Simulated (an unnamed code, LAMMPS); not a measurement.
# Glassy 71SiO2-7B2O3-11Na2O-11K2O (mol %) (88 atoms) under strain, part 3 of 5

How stiff is glassy 71SiO2-7B2O3-11Na2O-11K2O (mol %) (88 atoms), and how do its levels respond to strain?

unnamed code; Kohn-Sham DFT, PBE, PAW (set soft_2), plane waves.

The cell: 20 Si, 4 B, 6 Na, 6 K and 52 O. The quench rate of 20 K/ps is many orders above laboratory rates. The starting topology of bonds comes from the classical model. Only the Γ point is sampled.

So far. Step 2 (Single point at the start): The r.m.s. force at the start is 1.3 eV/Å. Step 3 (Cell and atoms relaxed): The relaxation converged after 46 steps, with a largest force component of 0.044 eV/Å.

## (5) Volume -3 %

The relaxed cell is scaled evenly and the atoms are relaxed again; the stress at the end gives one point of P(V).

Input file input.yaml:

```yaml
crystal:
  lattice:
    - [10.93638, 0.20313, -0.14793]
    - [0.20313, 10.62564, -0.3066]
    - [-0.14793, -0.3066, 10.51405]
  atoms:
    [... the 88 atom lines of step 4 ...]
kpoints:
  mp_grid: { grid: [1, 1, 1] }
hamiltonian:
  xc: pbe
scf:
  occupations: { method: fermi_dirac, width: 0.025 }
output:
  forces: true
  eigenvalues: true
  stress: true
relax:
  f_tol: 0.05
  max_steps: 70
```

Command:

```bash
$ dft run input.yaml --threads 4 --pin off --max-ram 8192MiB --backend cpu --events-out ev --progress --plain --runs-dir out
```

Numbers of over 12 decimals in the logs are rounded to 6 here.

Output:

```text
Warning: output.stress: scf.convergence.dr2_threshold = 1e-7 eV (the SCF's general default) is looser than the 8.8e-9 eV advised for a printed stress (1e-10 eV for each atom of the cell: 88). What an SCF threshold leaves in a stress goes as its square root, and in the free energy as the threshold itself, and one threshold admits the most on a small cell: [...]
[...]
Crystal: 88 atoms, lattice volume = 1220.120 Å³
Basis set: ecut = 420 eV, 23837 PW (Γ), exchange–correlation on 150×144×144 points (8 copies of the dense FFT grid, shifted against one another)
Bands: 344, of which v1, the nominal top of the filled ones, is band 256 counted from 1 (255 counted from 0)
Symmetry: 1 space group operations
[...]
k-points: 1
[...]
SCF iter   1: F=—  HF=-61082.982880 eV  |F-HF|=—  |Δ(HF+E_count)|=         —  Δρ=2.51e-3  dr2=1.02e-1  ethr=1.77e-3  ⟨swp⟩=6.0  Hψ=1575  notcnv=0  defer=72
[...]
SCF iter   6: F=-61082.969993 eV  HF=-61082.969991 eV  |F-HF|=1.21e-6  |Δ(HF+E_count)|=   3.15e-6  Δρ=2.61e-5  dr2=7.50e-6  ethr=1.22e-8  ⟨swp⟩=16.0  Hψ=2104  notcnv=0
SCF 1 converged in 6 iterations: F = -61082.969993 eV  dr2 = 7.50e-6
[...]
relax step   1: F+E_penalty+E_count = -61082.96999255 eV  Δ(F+E_penalty+E_count) = +0.000e0 eV  max|allowed force component| = 6.282e-1 eV/Å  Δτ_max = 0.0000 Å  (6 SCF iters, dr2 threshold 6.25e-5 eV, accepted)
[...]
relax step   2: F+E_penalty+E_count = -61083.16942865 eV  Δ(F+E_penalty+E_count) = -1.994e-1 eV  max|allowed force component| = 3.494e-1 eV/Å  Δτ_max = 0.0902 Å  (6 SCF iters, dr2 threshold 2.47e-5 eV, accepted)
[...]
relax step   3: F+E_penalty+E_count = -61083.29373536 eV  Δ(F+E_penalty+E_count) = -1.243e-1 eV  max|allowed force component| = 1.921e-1 eV/Å  Δτ_max = 0.1020 Å  (7 SCF iters, dr2 threshold 7.63e-6 eV, accepted)
relax step   4: F+E_penalty+E_count = -61083.31596362 eV  Δ(F+E_penalty+E_count) = -2.223e-2 eV  max|allowed force component| = 1.566e-1 eV/Å  Δτ_max = 0.0498 Å  (6 SCF iters, dr2 threshold 1.12e-5 eV, accepted)
relax step   5: F+E_penalty+E_count = -61083.26262660 eV  Δ(F+E_penalty+E_count) = +5.334e-2 eV  max|allowed force component| = 3.943e-1 eV/Å  Δτ_max = 0.2000 Å  (7 SCF iters, dr2 threshold 7.41e-6 eV, rejected (line search))
relax step   6: F+E_penalty+E_count = -61083.34354781 eV  Δ(F+E_penalty+E_count) = -2.758e-2 eV  max|allowed force component| = 6.928e-2 eV/Å  Δτ_max = 0.0980 Å  (9 SCF iters, accepted)
relax step   7: F+E_penalty+E_count = -61083.35604033 eV  Δ(F+E_penalty+E_count) = -1.249e-2 eV  max|allowed force component| = 6.201e-2 eV/Å  Δτ_max = 0.1000 Å  (9 SCF iters, accepted)
relax step   8: F+E_penalty+E_count = -61083.36786369 eV  Δ(F+E_penalty+E_count) = -1.182e-2 eV  max|allowed force component| = 6.831e-2 eV/Å  Δτ_max = 0.1498 Å  (9 SCF iters, accepted)
relax step   9: F+E_penalty+E_count = -61083.37329988 eV  Δ(F+E_penalty+E_count) = -5.436e-3 eV  max|allowed force component| = 5.237e-2 eV/Å  Δτ_max = 0.0603 Å  (7 SCF iters, dr2 threshold 3.74e-6 eV, accepted)
relax step  10: F+E_penalty+E_count = -61083.37867117 eV  Δ(F+E_penalty+E_count) = -5.371e-3 eV  max|allowed force component| = 6.197e-2 eV/Å  Δτ_max = 0.0798 Å  (8 SCF iters, accepted)
relax step  11: F+E_penalty+E_count = -61083.38151230 eV  Δ(F+E_penalty+E_count) = -2.841e-3 eV  max|allowed force component| = 7.223e-2 eV/Å  Δτ_max = 0.0901 Å  (9 SCF iters, accepted)
relax step  12: F+E_penalty+E_count = -61083.38480824 eV  Δ(F+E_penalty+E_count) = -3.296e-3 eV  max|allowed force component| = 5.228e-2 eV/Å  Δτ_max = 0.0733 Å  (7 SCF iters, dr2 threshold 5.22e-6 eV, accepted)
relax step  13: F+E_penalty+E_count = -61083.33772993 eV  Δ(F+E_penalty+E_count) = +4.708e-2 eV  max|allowed force component| = 3.284e-1 eV/Å  Δτ_max = 0.1841 Å  (10 SCF iters, rejected (line search))
[...]
relax step  14: F+E_penalty+E_count = -61083.38879158 eV  Δ(F+E_penalty+E_count) = -3.983e-3 eV  max|allowed force component| = 3.108e-2 eV/Å  Δτ_max = 0.0759 Å  (9 SCF iters, accepted)
SCF converged after 9 iterations
Free energy (F): -61083.388792 eV
[...]
Internal energy: -61083.388792 eV  (E = F + TS)
E sigma→0 (E₀):  -61083.388792 eV
Fermi energy:    5.919289 eV
[...]
--- Forces (eV/Å), atoms counted from 1 ---
  atom   1  Si    -0.00552512    -0.00012643     0.00114653
  atom   2  Si     0.01916262     0.01316754     0.00462239
  atom   3  Si    -0.00927531     0.00132052    -0.00933578
  atom   4  Si     0.01471226     0.01008471     0.01407755
  atom   5  Si    -0.00066651    -0.00155093     0.00032987
  atom   6  Si    -0.00341868    -0.00288841    -0.01351600
  atom   7  Si     0.01176562    -0.00422806    -0.02699568
  atom   8  Si    -0.00330355    -0.00696385     0.00886373
  atom   9  Si    -0.00155776     0.00503999     0.00354899
  atom  10  Si     0.01568013     0.01024825    -0.01162091
  atom  11  Si    -0.00233007    -0.00211574    -0.01454313
  atom  12  Si     0.00543883    -0.00364477     0.00850100
  atom  13  Si     0.00976789    -0.01976727     0.00633961
  atom  14  Si    -0.00496401     0.00928749    -0.00029703
[...]
atom  87  O     -0.00224033    -0.01055262    -0.00295422
  atom  88  O      0.00348643     0.00442308    -0.00248051
  max |Σ_I F_I| component: 8.33e-5 eV/Å
--- Stress (GPa, compression-positive) ---
        1.032167      -0.162101      -0.109210
       -0.162108       0.682973       0.323117
       -0.109216       0.323121       0.756340
  P = ⅓ Tr σ = 0.8238 GPa (8.238 kbar)
--- Band table (eV) ---
[...]
--- Relaxed structure (14 steps of the walk, 12 accepted, 0 SCFs on fresh bases) ---
  F+E_penalty+E_count = -61083.38879158 eV   max|allowed force component| = 3.108e-2 eV/Å
  atoms:
    - { symbol: Si, position: [0.510088, 0.967459, 0.014178] }
    - { symbol: Si, position: [0.125871, 0.091349, 0.179316] }
    - { symbol: Si, position: [0.148351, 0.868309, 0.536297] }
    - { symbol: Si, position: [0.251023, 0.472772, 0.173839] }
[...]
- { symbol: O, position: [0.734321, 0.736359, 0.057672] }
```

Wall time 1.7 min (4 threads of Intel Xeon Platinum 8488C (Sapphire Rapids), shared host); peak memory 1.6 GiB; 5.9 min of CPU time.

The program notes that the SCF threshold is loose for the stress.

The relaxation converged after 14 steps, 0.419 eV below its start, with a largest force component of 0.031 eV/Å.

Volume -3 %: the energy stands 0.0792 eV above that of the reference, at a pressure of 0.824 GPa.

## (6) Volume +3 %

The relaxed cell is scaled to another volume.

Input and log are left out; they have the form of those shown for this kind of step.

The job ended after 41 s (4 threads of Intel Xeon Platinum 8488C (Sapphire Rapids), shared host; peak memory 1.7 GiB).

The relaxation converged after 6 steps, 0.319 eV below its start, with a largest force component of 0.045 eV/Å.

Volume +3 %: the energy stands 0.126 eV above that of the reference, at a pressure of -1.10 GPa.

## (7) Volume -6 %

The relaxed cell is scaled to another volume.

input.yaml, the sections that differ from step 5:

```yaml
crystal:
  lattice:
    - [10.82245, 0.20101, -0.14639]
    - [0.20101, 10.51495, -0.30341]
    - [-0.14639, -0.30341, 10.40452]
  atoms:
    [... the 88 atom lines of step 4 ...]
# kpoints, hamiltonian, scf, output, relax: as in step 5
```

Output:

```text
[...]
Crystal: 88 atoms, lattice volume = 1182.384 Å³
Basis set: ecut = 420 eV, 23113 PW (Γ), exchange–correlation on 150×144×144 points (8 copies of the dense FFT grid, shifted against one another)
Bands: 344, of which v1, the nominal top of the filled ones, is band 256 counted from 1 (255 counted from 0)
Symmetry: 1 space group operations
[...]
k-points: 1
[...]
SCF iter   1: F=—  HF=-61081.386942 eV  |F-HF|=—  |Δ(HF+E_count)|=         —  Δρ=2.59e-3  dr2=1.02e-1  ethr=1.77e-3  ⟨swp⟩=6.0  Hψ=1575  notcnv=0  defer=73
[...]
SCF iter   5: F=—  HF=-61081.373139 eV  |F-HF|=—  |Δ(HF+E_count)|=   6.30e-5  Δρ=9.84e-5  dr2=9.21e-5  ethr=6.45e-8  ⟨swp⟩=2.0  Hψ=576  notcnv=0  defer=79
SCF iter   6: F=-61081.373143 eV  HF=-61081.373141 eV  |F-HF|=1.48e-6  |Δ(HF+E_count)|=   1.74e-6  Δρ=2.51e-5  dr2=6.80e-6  ethr=1.22e-8  ⟨swp⟩=16.0  Hψ=2165  notcnv=0
SCF 1 converged in 6 iterations: F = -61081.373143 eV  dr2 = 6.80e-6
[...]
relax step   1: F+E_penalty+E_count = -61081.37314255 eV  Δ(F+E_penalty+E_count) = +0.000e0 eV  max|allowed force component| = 1.337e0 eV/Å  Δτ_max = 0.0000 Å  (6 SCF iters, dr2 threshold 6.25e-5 eV, accepted)
[...]
relax step   2: F+E_penalty+E_count = -61082.20475033 eV  Δ(F+E_penalty+E_count) = -8.316e-1 eV  max|allowed force component| = 7.247e-1 eV/Å  Δτ_max = 0.1728 Å  (6 SCF iters, dr2 threshold 1.00e-4 eV, accepted)
[...]
relax step   3: F+E_penalty+E_count = -61082.73570482 eV  Δ(F+E_penalty+E_count) = -5.310e-1 eV  max|allowed force component| = 3.430e-1 eV/Å  Δτ_max = 0.1956 Å  (7 SCF iters, dr2 threshold 3.28e-5 eV, accepted)
relax step   4: F+E_penalty+E_count = -61082.82797541 eV  Δ(F+E_penalty+E_count) = -9.227e-2 eV  max|allowed force component| = 3.514e-1 eV/Å  Δτ_max = 0.2000 Å  (7 SCF iters, dr2 threshold 2.64e-5 eV, accepted)
relax step   5: F+E_penalty+E_count = -61082.90775669 eV  Δ(F+E_penalty+E_count) = -7.978e-2 eV  max|allowed force component| = 2.153e-1 eV/Å  Δτ_max = 0.1432 Å  (7 SCF iters, dr2 threshold 2.77e-5 eV, accepted)
relax step   6: F+E_penalty+E_count = -61082.96633489 eV  Δ(F+E_penalty+E_count) = -5.858e-2 eV  max|allowed force component| = 3.003e-1 eV/Å  Δτ_max = 0.2000 Å  (7 SCF iters, dr2 threshold 1.74e-5 eV, accepted)
relax step   7: F+E_penalty+E_count = -61082.99778613 eV  Δ(F+E_penalty+E_count) = -3.145e-2 eV  max|allowed force component| = 1.504e-1 eV/Å  Δτ_max = 0.1621 Å  (6 SCF iters, dr2 threshold 3.39e-5 eV, accepted)
relax step   8: F+E_penalty+E_count = -61083.01677174 eV  Δ(F+E_penalty+E_count) = -1.899e-2 eV  max|allowed force component| = 1.011e-1 eV/Å  Δτ_max = 0.1068 Å  (7 SCF iters, dr2 threshold 5.68e-6 eV, accepted)
relax step   9: F+E_penalty+E_count = -61083.02568563 eV  Δ(F+E_penalty+E_count) = -8.914e-3 eV  max|allowed force component| = 7.527e-2 eV/Å  Δτ_max = 0.0724 Å  (7 SCF iters, dr2 threshold 2.57e-6 eV, accepted)
relax step  10: F+E_penalty+E_count = -61083.03422005 eV  Δ(F+E_penalty+E_count) = -8.534e-3 eV  max|allowed force component| = 8.447e-2 eV/Å  Δτ_max = 0.0453 Å  (7 SCF iters, dr2 threshold 2.56e-6 eV, accepted)
relax step  11: F+E_penalty+E_count = -61083.03899868 eV  Δ(F+E_penalty+E_count) = -4.779e-3 eV  max|allowed force component| = 5.735e-2 eV/Å  Δτ_max = 0.0524 Å  (7 SCF iters, dr2 threshold 3.95e-6 eV, accepted)
relax step  12: F+E_penalty+E_count = -61083.04103966 eV  Δ(F+E_penalty+E_count) = -2.041e-3 eV  max|allowed force component| = 5.103e-2 eV/Å  Δτ_max = 0.0431 Å  (8 SCF iters, accepted)
[...]
relax step  13: F+E_penalty+E_count = -61083.04246874 eV  Δ(F+E_penalty+E_count) = -1.429e-3 eV  max|allowed force component| = 3.427e-2 eV/Å  Δτ_max = 0.0334 Å  (7 SCF iters, accepted)
SCF converged after 7 iterations
Free energy (F): -61083.042469 eV
[...]
Internal energy: -61083.042469 eV  (E = F + TS)
E sigma→0 (E₀):  -61083.042469 eV
Fermi energy:    6.249755 eV
[...]
Σ components = -61083.042469   (vs F -61083.042469, Δ=0.00e0)
--- Forces (eV/Å), atoms counted from 1 ---
  atom   1  Si    -0.01833868    -0.00368786    -0.00523781
  atom   2  Si     0.00024421     0.00676934     0.01453522
  atom   3  Si     0.01380720    -0.00005476     0.01758198
  atom   4  Si     0.00840860    -0.00898041    -0.01319187
[...]
atom  88  O     -0.00969583     0.01072774     0.01277234
  max |Σ_I F_I| component: 3.91e-5 eV/Å
--- Stress (GPa, compression-positive) ---
        2.360249      -0.191080      -0.220686
       -0.191086       2.147705       0.482808
       -0.220692       0.482811       1.965820
  P = ⅓ Tr σ = 2.1579 GPa (21.579 kbar)
--- Band table (eV) ---
[...]
--- Relaxed structure (13 steps of the walk, 13 accepted, 0 SCFs on fresh bases) ---
  F+E_penalty+E_count = -61083.04246874 eV   max|allowed force component| = 3.427e-2 eV/Å
  atoms:
    - { symbol: Si, position: [0.509057, 0.971253, 0.011406] }
    - { symbol: Si, position: [0.126023, 0.090030, 0.180267] }
    - { symbol: Si, position: [0.148930, 0.864918, 0.539812] }
    - { symbol: Si, position: [0.249868, 0.472169, 0.169383] }
[...]
- { symbol: O, position: [0.736704, 0.738508, 0.057639] }
```

Run time: 87 s. Hardware: 4 threads; peak memory 1.6 GiB.

The relaxation converged after 13 steps, 1.67 eV below its start, with a largest force component of 0.034 eV/Å.

Volume -6 %: the energy stands 0.425 eV above that of the reference, at a pressure of 2.16 GPa.

## (8) Volume +6 %

The relaxed cell is scaled to another volume.

Input and log are left out; they have the form of those shown for this kind of step.

Elapsed: 90 s, on 4 threads of Intel Xeon Platinum 8488C (Sapphire Rapids), shared host; peak memory 1.7 GiB; 5.3 min of CPU time.

The relaxation converged after 11 steps, 1.23 eV below its start, with a largest force component of 0.040 eV/Å.

Volume +6 %: the energy stands 0.475 eV above that of the reference, at a pressure of -1.91 GPa.

[end of part 3 of 5]

[Logs are printed without paths, hosts, clocks, repeated set-up lines and the standing remarks that a program may print on its own settings, such as how far it seeks lower states.]

[Hosts, paths, dates, database ids (printed as entryN), source tags and the programs' standing remarks are cut or masked in the printed files.]
